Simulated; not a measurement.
## One crystal, many levels of theory: SnSO (1T monolayer (Janus))

Aim: the gap of SnSO (1T monolayer (Janus)) at several levels of theory on one structure, with the time that each takes.

Main program and level: unnamed code; density functionals, hybrids and G0W0, plane waves, PAW.

Report form: the programs' logs are mostly left out.

In doubt: masses and optical values from hybrid runs of this build are listed as unsure, which bears on the screening that GW takes from such a start.

**1. The starting structure**

The cell holds 3 atoms: 1 Sn, 1 O and 1 S. Cell: a = 3.463 Å, b = 3.463 Å, c = 28.200 Å, α = 90.0°, β = 90.0°, γ = 120.0°. Vacuum lies along c.

The structure was relaxed with PBE. The runs that relaxed it are not among those shown. The Coulomb interaction is cut off across the vacuum.

The logs state that the PAW files were generated under PBE.

**2. PBE on the 6×6×1 mesh**

Levels along a band path and on the mesh show where this functional puts the band edges.

This step: DFT, PBE, plane waves, PAW; PAW set soft_1.

Input file input.yaml:

```yaml
crystal:
  lattice:
    - [3.4627542036, 0.0, 0.0]
    - [-1.7313771018, 2.9988331074, 0.0]
    - [0.0, 0.0, 28.2]
  atoms:
    - { symbol: Sn, position: [0.0, 0.0, 0.5105366103] }
    - { symbol: O, position: [0.3333333333, 0.6666666667, 0.5439475184] }
    - { symbol: S, position: [0.6666666667, 0.3333333333, 0.4560524816] }
  periodic: [true, true, false]
kpoints:
  mp_grid: { grid: [6, 6, 1] }
  band_path:
    path:
      - [0, 0, 0]
      - [0.5, 0, 0]
      - [0.3333333333333, 0.3333333333333, 0]
      - [0, 0, 0]
    npoints: 10
hamiltonian:
  xc: pbe
  pseudopotentials: { kind: paw, paw: { folder: soft_1 } }
scf:
  occupations: { method: fermi_dirac, width: 0.02 }
  n_extra_bands: 5
output:
  eigenvalues: true
  write_density: true
  write_potential: true
  elf: true
  volumetric_format: npy
```

Started as:

```console
$ dft run input.yaml --threads 4 --pin off --max-ram 17510MiB --backend cpu --events-out ev --progress --plain --runs-dir out
```

Elapsed: 4.2 s, on 4 threads of Arm Neoverse V1, shared host; peak memory 0.48 GiB; 15 s of CPU time.

This step gave:

- filled bands: 13
- gap: 0.8549 eV
- valence top at: Γ
- conduction bottom at: Γ
- least direct gap: 0.8549 eV
- cell height: 28.20 Å
- thickness between outer atoms: 2.479 Å
- ionisation potential (top face): 6.432 eV
- electron affinity (top face): 5.577 eV

Over mesh and path the gap is 0.855 eV, direct, at k = Γ. The program's warnings for this run: xc potential rough in thin density.

**3. PBE+SOC on the 9×9×1 mesh**

This run has two-component orbitals with spin-orbit coupling.

This step: DFT, PBE with spin-orbit coupling, plane waves, PAW; PAW set soft_1.

input.yaml: that of step 2 with these lines changed.

```diff
@@ -11,3 +11,3 @@
 kpoints:
-  mp_grid: { grid: [6, 6, 1] }
+  mp_grid: { grid: [9, 9, 1] }
   band_path:
@@ -21,11 +21,10 @@
   xc: pbe
-  pseudopotentials: { kind: paw, paw: { folder: soft_1 } }
+  pseudopotentials: { kind: paw_fr, paw: { folder: soft_1 } }
 scf:
   occupations: { method: fermi_dirac, width: 0.02 }
-  n_extra_bands: 5
+  n_extra_bands: 10
+magnetization:
+  noncollinear: true
+  spin_orbit: true
 output:
   eigenvalues: true
-  write_density: true
-  write_potential: true
-  elf: true
-  volumetric_format: npy
```

The job ended after 26 s (4 threads; peak memory 1.1 GiB; 99 s of CPU time).

This step gave:

```
filled bands                    : 26
gap                             : 0.8204 eV
valence top at                  : Γ
conduction bottom at            : Γ
least direct gap                : 0.8204 eV
cell height                     : 28.20 Å
thickness between outer atoms   : 2.479 Å
ionisation potential (top face) : 6.400 eV
electron affinity (top face)    : 5.579 eV
```

Over mesh and path the gap is 0.820 eV, direct, at k = Γ. PBE+SOC against PBE: 0.820 − 0.855 = −0.035 eV. The runs also differ in mesh (6×6×1 and 9×9×1), so how much of this comes from spin-orbit coupling alone is not known.

**4. HSE06 on the 6×6×1 mesh**

HSE06 mixes in a quarter of exact exchange at short range.

This step: DFT, HSE06, plane waves, PAW; PAW set soft_1.

input.yaml, the sections that differ from step 3:

```yaml
kpoints:
  mp_grid: { grid: [6, 6, 1] }
  band_path:
    path: [[0.0, 0.0, 0.0], [0.5, 0.0, 0.0], [0.3333333333, 0.3333333333, 0.0]]
    npoints: 1
hamiltonian:
  xc: hse06
  pseudopotentials: { kind: paw, paw: { folder: soft_1 } }
scf:
  occupations: { method: fixed }
  n_extra_bands: 5
  convergence: { dr2_threshold: 1.0e-10 }
# crystal, output: as in step 3
# magnetization: removed
```

Run time: 58 s. Hardware: 4 threads; peak memory 3.6 GiB.

Numbers from this step:

- gap: 1.734 eV
- valence top at: Γ
- conduction bottom at: Γ
- least direct gap: 1.734 eV
- ionisation potential (top face): 7.043 eV
- electron affinity (top face): 5.309 eV
- exact-exchange fraction: 0.25

Over mesh and listed points the gap is 1.734 eV, direct, at k = Γ. HSE06 against PBE: 1.734 − 0.855 = +0.879 eV, with the same mesh, files and cutoff, and both edges at the same k points.

**5. PBE0 on the 6×6×1 mesh**

PBE0 mixes in a quarter of exact exchange at all distances.

This step: DFT, PBE0, plane waves, PAW; PAW set soft_1.

input.yaml: that of step 4 with these lines changed.

```diff
@@ -16,3 +16,3 @@
 hamiltonian:
-  xc: hse06
+  xc: pbe0
   pseudopotentials: { kind: paw, paw: { folder: soft_1 } }
@@ -21,4 +21,7 @@
   n_extra_bands: 5
-  convergence: { dr2_threshold: 1.0e-10 }
 output:
   eigenvalues: true
+  write_density: true
+  write_potential: true
+  elf: true
+  volumetric_format: npy
```

The job ended after 56 s (4 threads; peak memory 3.6 GiB; 3.5 min of CPU time).

This step gave:

```yaml
gap: 2.432 eV
valence_top_at: Γ
conduction_bottom_at: Γ
least_direct_gap: 2.432 eV
ionisation_potential_top_face: 7.416 eV
electron_affinity_top_face: 4.984 eV
exact_exchange_fraction: 0.25
```

Over mesh and listed points the gap is 2.432 eV, direct, at k = Γ. PBE0 against HSE06: 2.432 − 1.734 = +0.698 eV, with the same mesh, files and cutoff, and both edges at the same k points. The program's warnings for this run: xc potential rough in thin density.

**6. G0W0@PBE, 6×6×1 mesh, 567 empty bands, screening to 90 eV, PAW set soft_1 files**

G0W0 replaces the xc potential by a self-energy built once from the orbitals of the start. Levels are corrected in the window of bands that the input names, at points of the mesh.

This step: G0W0 on PBE, plane waves, PAW; PAW set soft_1.

Input file input.yaml:

```yaml
crystal:
  lattice:
    - [3.4627542036, 0.0, 0.0]
    - [-1.7313771018, 2.9988331074, 0.0]
    - [0.0, 0.0, 28.2]
  atoms:
    - { symbol: Sn, position: [0.0, 0.0, 0.5105366103] }
    - { symbol: O, position: [0.3333333333, 0.6666666667, 0.5439475184] }
    - { symbol: S, position: [0.6666666667, 0.3333333333, 0.4560524816] }
  periodic: [true, true, false]
kpoints:
  mp_grid: { grid: [6, 6, 1] }
hamiltonian:
  xc: pbe
  pseudopotentials: { kind: paw, paw: { folder: soft_1 } }
scf:
  occupations: { method: fixed }
  convergence: { dr2_threshold: 1.0e-10 }
gw:
  n_empty_bands: 567
  ecut_chi: 90.0
  qp_bands: [v2, c2]
  qp_kpoints: band_edges
  screening: { model: contour_deformation }
```

Elapsed: 6.6 min, on 4 threads; peak memory 5.7 GiB; 26 min of CPU time.

This step gave:

```
bands summed                                    : 580
plane waves in the screening matrix             : 589
G0W0 gap over the corrected points              : 2.422 eV
k of the valence top                            : 0, 0, 0
k of the conduction bottom                      : 0, 0, 0
starting gap on the mesh                        : 0.8549 eV
Z at the valence top                            : 0.7139
Z at the conduction bottom                      : 0.7532
least direct G0W0 gap over the corrected points : 2.422 eV
```

Over 5 of 7 irreducible mesh points the G0W0 gap is 2.422 eV, direct, at k = Γ. The PBE gap of this run on the mesh is 0.855 eV. The two states that bound the G0W0 gap lie that far apart at the start, so the correction of the gap is 2.422 − 0.855 = +1.567 eV. The program marks 19 of the 20 corrected levels as in doubt (energies apart, Σc rises), among them the valence top.

**7. G0W0@HSE06, 6×6×1 mesh, 263 empty bands, screening to 54 eV, PAW set soft_1 files**

This step: G0W0 on HSE06, plane waves, PAW; PAW set soft_1.

input.yaml: that of step 6 with these lines changed.

```diff
@@ -13,3 +13,3 @@
 hamiltonian:
-  xc: pbe
+  xc: hse06
   pseudopotentials: { kind: paw, paw: { folder: soft_1 } }
@@ -17,6 +17,5 @@
   occupations: { method: fixed }
-  convergence: { dr2_threshold: 1.0e-10 }
 gw:
-  n_empty_bands: 567
-  ecut_chi: 90.0
+  n_empty_bands: 263
+  ecut_chi: 54.0
   qp_bands: [v2, c2]
```

It took 4.2 min on 4 threads; peak memory 3.6 GiB; 16 min of CPU time.

This step gave:

| Item | Value |
| --- | --- |
| bands summed | 276 |
| plane waves in the screening matrix | 261 |
| G0W0 gap over the corrected points | 2.787 eV |
| k of the valence top | 0, 0, 0 |
| k of the conduction bottom | 0, 0, 0 |
| starting gap on the mesh | 1.734 eV |
| Z at the valence top | 0.7852 |
| Z at the conduction bottom | 0.8234 |
| least direct G0W0 gap over the corrected points | 2.787 eV |

Over 5 of 7 irreducible mesh points the G0W0 gap is 2.787 eV, direct, at k = Γ. The HSE06 gap of this run on the mesh is 1.734 eV. The two states that bound the G0W0 gap lie that far apart at the start, so the correction of the gap is 2.787 − 1.734 = +1.053 eV. G0W0@HSE06 against G0W0@PBE with 276 bands (a further run, in the table below): 2.787 − 2.323 = +0.464 eV, with the same mesh, files and cutoffs, and both edges at the same k points. The program doubts an edge level of G0W0@PBE with 276 bands (6×6×1, soft_1 PAW).

**8. All levels together**

Each gap is the least one over the points named; times are wall times on shared hosts, not benchmarks. A G0W0 time includes the run's own self-consistent start. Runs with listed points see these and the mesh alone, so an edge that moves elsewhere is missed. Rows marked * are further runs, not shown as steps, whose inputs differ from the G0W0 step on the same start in the columns given; solver thresholds can differ too. Rows marked ? have an edge level that the program doubts.

```tsv
level	mesh	files, cutoff	bands summed, screening	points	gap (eV)	valence top	conduction bottom	least direct gap (eV)	time
PBE	6×6×1	soft_1 PAW, 420 eV	-	mesh and path	0.855	Γ	Γ	0.855	4.2 s
PBE+SOC	9×9×1	soft_1 PAW, 420 eV	-	mesh and path	0.820	Γ	Γ	0.820	26 s
HSE06	6×6×1	soft_1 PAW, 420 eV	-	mesh and listed points	1.734	Γ	Γ	1.734	58 s
PBE0	6×6×1	soft_1 PAW, 420 eV	-	mesh and listed points	2.432	Γ	Γ	2.432	56 s
G0W0@PBE*?	6×6×1	soft_1 PAW, 420 eV	106, 27 eV	5 of 7 irreducible mesh points	2.265	Γ	Γ	2.265	18 s
G0W0@PBE*?	6×6×1	soft_1 PAW, 420 eV	276, 54 eV	5 of 7 irreducible mesh points	2.323	Γ	Γ	2.323	76 s
G0W0@PBE?	6×6×1	soft_1 PAW, 420 eV	580, 90 eV	5 of 7 irreducible mesh points	2.422	Γ	Γ	2.422	6.6 min
G0W0@PBE*	9×9×1	soft_1 PAW, 420 eV	276, 54 eV	8 of 12 irreducible mesh points	2.297	Γ	Γ	2.297	4.3 min
G0W0@PBE*	3×3×1	soft_1 PAW, 420 eV	276, 54 eV	2 of 3 irreducible mesh points	1.547	Γ	Γ	1.547	21 s
G0W0@HSE06	6×6×1	soft_1 PAW, 420 eV	276, 54 eV	5 of 7 irreducible mesh points	2.787	Γ	Γ	2.787	4.2 min
```

**9. Summary of results**

```yaml
pbe_over_mesh_and_path: 0.855 eV
pbe_soc_over_mesh_and_path: 0.820 eV
hse06_over_mesh_and_listed_points: 1.734 eV
pbe0_over_mesh_and_listed_points: 2.432 eV
g0w0_pbe_580_bands_6x6x1_over_5_of_7_irreducible_mesh_points: 2.422 eV
g0w0_hse06_over_5_of_7_irreducible_mesh_points: 2.787 eV
known_limits: finite bands, screening cutoff and k mesh; no spin-orbit coupling in G0W0; screening cutoff under 40 eV in some runs; crude mesh
```

What this shows: The rows run from 0.820 eV (PBE+SOC) to 2.787 eV (G0W0@HSE06). They differ in mesh, bands and screening cutoff of G0W0 and the points over which the gap was sought as well as in level, so only pairs that share these are like for like. HSE06 against PBE: 1.734 − 0.855 = +0.879 eV, with the same mesh, files and cutoff, and both edges at the same k points. PBE0 against HSE06: 2.432 − 1.734 = +0.698 eV, with the same mesh, files and cutoff, and both edges at the same k points. G0W0@HSE06 against G0W0@PBE with 276 bands: 2.787 − 2.323 = +0.464 eV, with the same mesh, files and cutoffs, and both edges at the same k points. The program doubts an edge level of G0W0@PBE with 276 bands (6×6×1, soft_1 PAW). G0W0@PBE (580 bands, 6×6×1) moves the gap of its own start on the mesh by 2.422 − 0.855 = +1.567 eV, between the same two levels. Both edges that PBE shows over mesh and path lie at k points where levels were corrected. Levels at other points were not corrected, so a lower G0W0 gap elsewhere in the zone is not ruled out. G0W0@HSE06 moves the gap of its own start on the mesh by 2.787 − 1.734 = +1.053 eV, between the same two levels. Both edges that HSE06 shows over mesh and listed points lie at k points where levels were corrected. Levels at other points were not corrected, so a lower G0W0 gap elsewhere in the zone is not ruled out. What spin-orbit coupling does to the G0W0 levels was not computed, so no sum with the G0W0 gap is formed. For G0W0@PBE: from 106 bands and 27 eV to 580 bands and 90 eV the gap moves by 2.422 − 2.265 = +0.157 eV (rung by rung 2.265, 2.323, 2.422 eV); bands and screening cutoff rise together, so their parts are not told apart. An edge row is in doubt in the runs with 106, 276 and 580 bands, so no limit is drawn and it is not known. The other G0W0 rows are shown at one basis each (276 bands), so their distance from the limit is not known here. With the 9×9×1 mesh in place of the 6×6×1 mesh and all else as in the G0W0@PBE row with 276 bands, the gap differs by 2.297 − 2.323 = −0.026 eV, and that of the start by 0.859 − 0.855 = +0.004 eV. The program doubts an edge level of G0W0@PBE with 276 bands (6×6×1, soft_1 PAW). With the 3×3×1 mesh in place of the 6×6×1 mesh and all else as in the G0W0@PBE row with 276 bands, the gap differs by 1.547 − 2.323 = −0.776 eV, and that of the start by 0.829 − 0.855 = −0.026 eV. The program doubts an edge level of G0W0@PBE with 276 bands (6×6×1, soft_1 PAW). For G0W0@PBE (580 bands, 6×6×1): the program marks 19 of the 20 corrected levels as in doubt (energies apart, Σc rises), among them the valence top. The G0W0 runs are scalar-relativistic. G0W0 is shown with one set of atomic data (soft_1 PAW), so the error from the files is not known here. A screening cutoff under 40 eV is crude: G0W0@PBE with 106 bands at 27 eV. The 3×3×1 mesh is crude for this cell: the images of its supercell lie only 10 Å apart. Failed or unusable runs of this series, left out of the table: G0W0@PBE (6×6×1 mesh, soft_1 PAW files, 420 eV, 1043 empty bands) reached its time limit after 25 min.

[Paths, hosts, dates, memory and timing lines, banners, echoed tables and standing remarks are left out of the program output.]

[Logs are printed without paths, hosts, clocks, repeated set-up lines and the standing remarks that a program may print on its own settings, such as how far it seeks lower states.]

[Runs of the session that timed out or met a known fault of the program may be left out.]

[Cells called generated may have been cut or substituted from an entry of the Crystallography Open Database or the Materials Project.]

[Hosts, paths, dates, database ids (printed as entryN), source tags and the programs' standing remarks are cut or masked in the printed files.]
